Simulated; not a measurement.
# Lattice dynamics of GeF2 (model cell, started as fluorite), part 2 of 3

Aim: the vibrations of GeF2 (model cell, started as fluorite), their spectra, and whether the structure is stable.

DFT PBEsol, scalar-relativistic, plane waves, PAW.

So far. Step 4 (Tight relaxation): The forces vanish by symmetry and the pressure is 0.001 GPa, within the tolerances set. The cell now holds 13.51 Å³/atom. The relaxed cell has a = 5.453 Å (conventional setting).

The structure was built from a prototype and need not be the compound's stable phase.

## (5) Zone-centre response

The zone centre comes first: it holds the modes that light can see, as far as symmetry allows. The response to a homogeneous field gives the Born charges and the dielectric tensor, and its change with displacement the Raman tensors.

input.yaml reads:

```yaml
crystal:
  lattice:
    - [0.0, 2.7266772251, 2.7266772251]
    - [2.7266772251, 0.0, 2.7266772251]
    - [2.7266772251, 2.7266772251, 0.0]
  atoms:
    - { symbol: Ge, position: [0.0, 0.0, 0.0] }
    - { symbol: F, position: [0.25, 0.25, 0.25] }
    - { symbol: F, position: [0.75, 0.75, 0.75] }
kpoints:
  mp_grid: { grid: [8, 8, 8] }
hamiltonian:
  xc: pbesol
scf:
  occupations: { method: fixed }
output:
  eigenvalues: true
phonons:
  method: dfpt
  dielectric: true
  rigid_motions: translations
  raman: true
```

Launch:

```console
$ dft run input.yaml --threads 4 --pin off --max-ram 7168MiB --backend cpu --events-out ev --progress --plain --runs-dir out
```

Numbers of over 12 decimals in the logs are rounded to 6 here.

The log of the run:

```text
[...]
Crystal: 3 atoms, lattice volume = 40.544 Å³
Basis set: ecut = 420 eV, 821 PW (Γ), exchange–correlation on 54×54×54 points (8 copies of the dense FFT grid, shifted against one another)
Bands: 18, of which v1, the nominal top of the filled ones, is band 14 counted from 1 (13 counted from 0)
Symmetry: 48 space group operations
k-points: 95 of 512 (irreducible under 4 space group operations, time reversal used)
[...]
SCF iter   1: F=—  HF=-5854.497138 eV  |F-HF|=—  |Δ(HF+E_count)|=         —  Δρ=1.39e-2  dr2=4.95e-2  ethr=1.77e-3  ⟨swp⟩=3.9  Hψ=6932  notcnv=0  defer=136
[...]
SCF iter   8: F=-5854.483777 eV  HF=-5854.483777 eV  |F-HF|=9.09e-13  |Δ(HF+E_count)|=  3.27e-11  Δρ=8.96e-8  dr2=1.60e-12  ethr=1.00e-12  ⟨swp⟩=7.4  Hψ=9040  notcnv=0
SCF 1 converged in 8 iterations: F = -5854.483777 eV  dr2 = 1.60e-12
[...]
DFPT response loops at Γ: preconditioner auto → none (the input reference at scf.mixing.eps_inf says where Resta's filter doesn't serve); β = 0.50; Broyden in place of MSR1
── the response to a field inside a basis, on 8×8×8 k-points: an SCF that follows is theirs, and a resumed run solves both again ──
Bands: 15, of which v1, the nominal top of the filled ones, is band 14 counted from 1 (13 counted from 0)
k-points: 60 of 512 (irreducible under 12 space group operations)
[...]
Eigensolver: Dense (60 Hₖ)
SCF iter   1: F=—  HF=-5854.483544 eV  |F-HF|=—  |Δ(HF+E_count)|=         —  Δρ=7.01e-4  dr2=3.30e-5  ethr=1.00e-1
[...]
SCF iter   6: F=-5854.483547 eV  HF=-5854.483547 eV  |F-HF|=3.64e-11  |Δ(HF+E_count)|=   1.26e-9  Δρ=4.03e-7  dr2=4.35e-11  ethr=1.34e-11
SCF 1 converged in 6 iterations: F = -5854.483547 eV  dr2 = 4.35e-11
[...]
SCF converged after 8 iterations
Free energy (F): -5854.483777 eV
[...]
Internal energy: -5854.483777 eV  (E = F + TS)
E sigma→0 (E₀):  -5854.483777 eV
Fermi energy:    4.910903 eV
[...]
--- Band table (eV; the first three rows and the last of 95) ---
  k-point 0: bands = [... 10 lower, 1.1081, 2.1895, 2.1895, 2.1895, 10.3325, 10.3325, 10.3325, 16.0928]
  k-point 1: bands = [... 10 lower, 1.1041, 2.1215, 2.1215, 2.8652, 10.0713, 10.4917, 10.4917, 16.7800]
  k-point 2: bands = [... 10 lower, 1.1060, 1.9483, 1.9483, 3.8885, 9.7442, 10.8869, 10.8869, 17.8994]
  k-point 94: bands = [... 10 lower, 1.1266, 2.7500, 2.7744, 4.8833, 10.3942, 10.3942, 12.0363, 14.3374]
--- Phonons (Γ-DFPT): 2 representative perturbations + reference, on 95 of 512 k-points (Σ response iterations 7) ---
  k mesh reduced under 4 symmetry operations, with k and −k counted as one. Each operation leaves every solved perturbation unchanged. A smaller set is not considered because the run solves the response to a homogeneous field
  ASR residual: 1.884e-5 → 0.000e0 eV/Å²; symmetrization residual: 7.214e-7 eV/Å²
  ASR residual per site (eV/Å²): 1.88e-5 8.80e-6 8.80e-6
  Γ frequencies (cm⁻¹): -112.55 -112.55 -112.55 0.00 0.00 0.00 260.59 260.59 260.59
  ε∞ (high-frequency dielectric tensor):
        3.895400    -0.000000    -0.000000
        0.000000     3.895400     0.000000
        0.000000    -0.000000     3.895400
  softest optical mode at Γ: -112.55 cm⁻¹; the repairs (sum rule, projections) moved no ω² at Γ by more than (0.47 cm⁻¹)²
  Born effective charges Z* (e; rows j = field, columns β = displacement):
    site 0:
         3.51230    0.00000    0.00000
        -0.00000    3.51230    0.00000
         0.00000    0.00000    3.51230
    site 1:
        -1.75615   -0.00000   -0.00000
         0.00000   -1.75615   -0.00000
         0.00000   -0.00000   -1.75615
    site 2:
        -1.75615   -0.00000   -0.00000
         0.00000   -1.75615   -0.00000
         0.00000   -0.00000   -1.75615
  Z* charge neutrality: 2.088e-5 e pre-enforcement
  k-mesh period / interband length: 30.8 Å / 1.19 Å = 25.87 at k = (0.0000, -0.5000, -0.5000), direct gap 4.046 eV — 14 or more, which is no proof of convergence
  Raman tensors (in the event stream and the table raman_tensors.tsv): an entry may err by 2.1e-2 Å², one of the second-order susceptibility by 1.8e-19 pm/V (basis, points and sum rule); their sum over the sites missed zero by 6.661e-16 Å² ahead of its enforcement
  optical modes at Γ without the LO–TO term, one row a degenerate level:
      ω (cm⁻¹)  modes    IR ((D/Å)²/amu)  static Raman (Å⁴/amu)  depolarisation
       -112.55      3            34.2265                 0.0000               —
        260.59      3             0.0000                18.5506           0.750
  optical modes at Γ + LO–TO along q̂ = [1.0000, 0.0000, 0.0000]:
      ω (cm⁻¹)  modes    IR ((D/Å)²/amu)  static Raman (Å⁴/amu)  depolarisation
       -112.55      2            22.8177                 0.0000               —
        260.59      3             0.0000                18.5506           0.750
        376.03      1            11.4088                 0.0000               —
  optical modes at Γ + LO–TO along q̂ = [0.0000, 1.0000, 0.0000]:
      ω (cm⁻¹)  modes    IR ((D/Å)²/amu)  static Raman (Å⁴/amu)  depolarisation
       -112.55      2            22.8177                 0.0000               —
        260.59      3             0.0000                18.5506           0.750
        376.03      1            11.4088                 0.0000               —
  optical modes at Γ + LO–TO along q̂ = [0.0000, 0.0000, 1.0000]:
      ω (cm⁻¹)  modes    IR ((D/Å)²/amu)  static Raman (Å⁴/amu)  depolarisation
       -112.55      2            22.8177                 0.0000               —
        260.59      3             0.0000                18.5506           0.750
        376.03      1            11.4088                 0.0000               —
```

Run time: 96 s. Hardware: 4 threads of Arm Neoverse V1, shared host; peak memory 0.99 GiB.

In the SCF lines HF is the Harris–Foulkes energy and dr2 the Hartree energy of the density residual, in eV; the loop may stop once dr2 is under the threshold and the program's other checks hold. Hψ counts applications of the Hamiltonian.

Numbers from this step:

```
sum-rule residual before enforcement                    : 1.88e-5 eV/Å²
miss of the charge sum rule                             : 2.09e-5 e
point group                                             : m-3m
highest optical mode at the zone centre (no LO-TO term) : 260.6 cm⁻¹
lowest optical zone-centre mode                         : -112.5 cm⁻¹
mean high-frequency dielectric constant                 : 3.895
largest Born charge (third of the trace)                : 3.512 e
top of the zone-centre spectrum with the field          : 376.0 cm⁻¹
```

Without the LO-TO term. Patterns of degenerate modes are one choice out of their space. The modes at Γ (shares of kinetic energy by element, %) (negative means imaginary):

```csv
mode,frequency (cm⁻¹),symmetry,Ge %,F %
1,-112.5,T1u,34,66
2,-112.5,T1u,34,66
3,-112.5,T1u,34,66
4,0.0,acoustic,66,34
5,0.0,acoustic,66,34
6,0.0,acoustic,66,34
7,260.6,T2g,0,100
8,260.6,T2g,0,100
9,260.6,T2g,0,100
```

Displacements in mode 2 (-112.5 cm⁻¹), the largest set to 1:
```
Ge1  0.00 -0.06  0.52
F2   0.00  0.12 -1.00
F3   0.00  0.12 -1.00
```

Displacements in mode 9 (260.6 cm⁻¹), the largest set to 1:
```
Ge1  0.00  0.00  0.00
F2   0.45 -1.00  0.01
F3  -0.45  1.00 -0.01
```

Optical modes at the zone centre, without and with the macroscopic field of the longitudinal modes; each column is sorted by frequency, so a row need not hold one and the same mode. Modes with and without the field, by row:

```csv
rank among optical modes,no field (cm⁻¹),"q along (1, 0, 0) (cm⁻¹)"
1,-112.5,-112.5
2,-112.5,-112.5
3,-112.5,260.6
4,260.6,260.6
5,260.6,260.6
6,260.6,376
```

Born charge (rows field, columns displacement) (e), principal values of the symmetric part by kind of site:

```csv
atom,atoms with these values,low,middle,high,mean
Ge1,1,3.51,3.51,3.51,3.51
F2,2,-1.76,-1.76,-1.76,-1.76
```

In full for F2:

```
-1.76  0.00  0.00
 0.00 -1.76  0.00
 0.00  0.00 -1.76
```

High-frequency dielectric tensor:

```
3.90 0.00 0.00
0.00 3.90 0.00
0.00 0.00 3.90
```

Activity x (w_L - w)^4 (n + 1)/w, 532 nm, 300 K; imaginary modes are left out; modes without the macroscopic field alone. Lines of the Raman spectrum (strongest = 100):

```csv
position (cm⁻¹),label,relative intensity
261,T2g,100
```

Before it was imposed, the acoustic sum rule was missed by 1.9e-5 eV/Å² and the charge sum rule by 2.1e-5 e. Small misses are needed for a sound result but don't prove that mesh and cutoff are converged. The lowest optical mode is imaginary, 112.5i cm⁻¹, so the energy falls along it.

## (6) The dispersion

Stability and thermal properties need the whole zone. Linear response on a 4×4×4 q mesh gives force constants as far as a supercell of that size would, and the tensors from the zone-centre run are typed in so that the long-range dipole term is interpolated apart.

input.yaml, the sections that differ from step 5:

```yaml
phonons:
  method: dfpt
  qmesh: [4, 4, 4]
  temperatures: { t_max: 1000, t_step: 50 }
  qpath:
    path:
      - [[0.0, 0.0, 0.0], [0.5, 0.0, 0.5], [0.625, 0.25, 0.625]]
      - [[0.375, 0.375, 0.75], [0.0, 0.0, 0.0], [0.5, 0.5, 0.5], [0.5, 0.25, 0.75], [0.5, 0.0, 0.5]]
    npoints: 10
  non_analytic_term:
    high_frequency_dielectric_tensor: [[3.8954, 0.0, 0.0], [0.0, 3.8954, 0.0], [0.0, 0.0, 3.8954]]
    born_effective_charges:
      - { species: Ge, tensor: [[3.5123, 0.0, 0.0], [0.0, 3.5123, 0.0], [0.0, 0.0, 3.5123]] }
      - { species: F, tensor: [[-1.7561, 0.0, 0.0], [0.0, -1.7561, 0.0], [0.0, 0.0, -1.7561]] }
      - { species: F, tensor: [[-1.7561, 0.0, 0.0], [0.0, -1.7561, 0.0], [0.0, 0.0, -1.7561]] }
    source: "zone-centre run at this cell"
# crystal, kpoints, hamiltonian, scf, output: as in step 5
```

The log of the run:

```text
Warning: phonons: the dynamical matrix that this run interpolates holds no multipole term above the dipole-dipole one, and a site of this crystal is no centre of inversion, so its interpolated transverse optical and acoustic branches and sound speeds can stay off near Gamma, and the density of states and the thermodynamics with them. What a run solves at a wave vector of phonons.qpoints, Gamma apart, where the deck admits one, is free of this, and under fd what a larger phonons.supercell samples
[...]
Crystal: 3 atoms, lattice volume = 40.544 Å³
Basis set: ecut = 420 eV, 821 PW (Γ), exchange–correlation on 54×54×54 points (8 copies of the dense FFT grid, shifted against one another)
Bands: 18, of which v1, the nominal top of the filled ones, is band 14 counted from 1 (13 counted from 0)
Symmetry: 48 space group operations
k-points: 29 of 512
[...]
SCF iter   1: F=—  HF=-5854.497155 eV  |F-HF|=—  |Δ(HF+E_count)|=         —  Δρ=1.39e-2  dr2=4.97e-2  ethr=1.77e-3  ⟨swp⟩=3.9  Hψ=2104  notcnv=0  defer=38
[...]
SCF iter   8: F=-5854.483777 eV  HF=-5854.483777 eV  |F-HF|=1.82e-12  |Δ(HF+E_count)|=  1.82e-12  Δρ=1.00e-7  dr2=1.90e-12  ethr=1.00e-12  ⟨swp⟩=5.7  Hψ=2992  notcnv=0
SCF 1 converged in 8 iterations: F = -5854.483777 eV  dr2 = 1.90e-12
[...]
NSCF: frozen V_eff on 29 k-points
[...]
DFPT response loops at q = (0, 0, 0) (fractional): preconditioner auto → none (the input reference at scf.mixing.eps_inf says where Resta's filter doesn't serve); β = 0.50; Broyden in place of MSR1
[...]
SCF converged after 8 iterations
Free energy (F): -5854.483777 eV
[...]
Internal energy: -5854.483777 eV  (E = F + TS)
E sigma→0 (E₀):  -5854.483777 eV
Fermi energy:    4.910903 eV
[...]
--- Band table (eV; the first three rows and the last of 29) ---
  k-point 0: bands = [... 10 lower, 1.1081, 2.1895, 2.1895, 2.1895, 10.3325, 10.3325, 10.3325, 16.0928]
  k-point 1: bands = [... 10 lower, 1.1041, 2.1215, 2.1215, 2.8652, 10.0713, 10.4917, 10.4917, 16.7800]
  k-point 2: bands = [... 10 lower, 1.1060, 1.9483, 1.9483, 3.8885, 9.7442, 10.8869, 10.8869, 17.8994]
  k-point 28: bands = [... 10 lower, 1.1266, 2.7500, 2.7744, 4.8833, 10.3942, 10.3942, 12.0363, 14.3374]
--- Phonons (Γ-DFPT): 2 representative perturbations + reference (Σ response iterations 7) ---
  ASR residual: 2.097e-5 → 0.000e0 eV/Å²; symmetrization residual: 1.530e-7 eV/Å²
  ASR residual per site (eV/Å²): 2.10e-5 6.13e-6 6.13e-6
  Γ frequencies (cm⁻¹): -112.55 -112.55 -112.55 0.00 0.00 0.00 260.59 260.59 260.59
--- Phonons (arbitrary-q DFPT): 8 irreducible q on the 4×4×4 mesh ---
  q = [0.0000, 0.0000, 0.0000] (star 1, of the zone-centre solve; hermiticity 1.15e-7, symmetrization 1.52e-12): -112.55 -112.55 -112.55 -0.00 0.00 0.00 260.59 260.59 260.59
  q = [0.0000, 0.0000, 0.2500] (star 8, 2 solved perturbations on 288 of 512 k-point pairs; hermiticity 7.99e-7, symmetrization 1.26e-12): -115.38 -115.38 74.21 74.21 115.44 216.18 240.91 240.91 353.15
[...]
q = [0.0000, 0.2500, 0.2500] (star 6, 4 solved perturbations in 528 linear systems a pass and spin channel, the states on 164 of 512 k-point pairs; hermiticity 1.22e-6, symmetrization 4.42e-13): -130.44 -130.44 56.51 56.51 160.22 193.30 229.41 229.41 370.36
[...]
sum rule: each row above includes the acoustic sum rule's correction from the zone centre's row sums; it moved no ω² by more than (0.30 cm⁻¹)²
  mesh force constants: q→R imaginary residual 6.62e-18; ASR residual 2.097e-5 → 0.000e0 eV/Å²; symmetrization residual 3.553e-15 eV/Å²
  interpolated dispersion: 63 rows × 9 modes
  density of states and harmonic sums: on the 20×20×20 q-mesh, interpolated from the force constants of a 4×4×4 supercell (with the dipole–dipole term of supplied tensors)
  largest difference from the sums on the solved wave vectors: F 9.20e-3 eV, S 1.24e-5 and C_V 4.29e-6 eV/K
  zero-point energy: 0.077845 eV/cell   skipped modes (ω ≤ 0): 517, of them read as no rigid motion or as one in doubt: 514 (2.005e0 modes/cell left out, lowest -143.42 cm⁻¹)   left out of the sums: 2.23e-1 of the cell's modes: C_V's classical limit lies that fraction below 3 k_B per atom; for a crystal, a wire or a layer, F and S can be off by more, and a phonons.interpolated_qmesh denser along its periods is the remedy for the sampling
```

Elapsed: 1.8 min, on 4 threads; peak memory 1.2 GiB; 6.9 min of CPU time.

Numbers from this step:

```yaml
sum_rule_residual_before_enforcement: 2.10e-5 eV/Å²
lowest_frequency_on_the_path: -143.4 cm⁻¹
highest_frequency_on_the_path_or_at_a_solved_wavevector: 376 cm⁻¹
lowest_mode_on_the_q_mesh_acoustic_modes_at_gamma_apart: -131.9 cm⁻¹
```

Frequencies (cm⁻¹) solved at each irreducible wavevector; negative means imaginary. Frequencies by wavevector, by row:

```csv
q in reciprocal lattice units,star,mode 1,mode 2,mode 3,mode 4,mode 5,mode 6,mode 7,mode 8,mode 9
0 0 0,1,-112.5,-112.5,-112.5,0,0,0,260.6,260.6,260.6
0 0 0.25,8,-115.4,-115.4,74.2,74.2,115.4,216.2,240.9,240.9,353.1
0 0 -0.5,4,-124.5,-124.5,47.8,116.8,116.8,216.2,216.2,237.3,312.2
0 0.25 0.25,6,-130.4,-130.4,56.5,56.5,160.2,193.3,229.4,229.4,370.4
0 0.25 -0.5,24,-126.8,-111.7,62.6,112.4,127.1,182.6,193.6,217.7,346.3
0 0.25 -0.25,12,-131.9,-113.3,86.3,130.7,138.6,175.2,202.6,226.9,341.9
0 -0.5 -0.5,3,-126.9,-126.9,24.6,91.5,91.5,176.2,176.2,230,359.5
0.25 -0.5 -0.25,6,-118.5,66.6,69.6,72.2,72.2,185.1,185.1,193.5,348.9
```

(Continued in part 3 of 3.)

[Logs are printed without paths, hosts, clocks, repeated set-up lines and the standing remarks that a program may print on its own settings, such as how far it seeks lower states.]

[Hosts, paths, dates, database ids (printed as entryN), source tags and the programs' standing remarks are cut or masked in the printed files.]
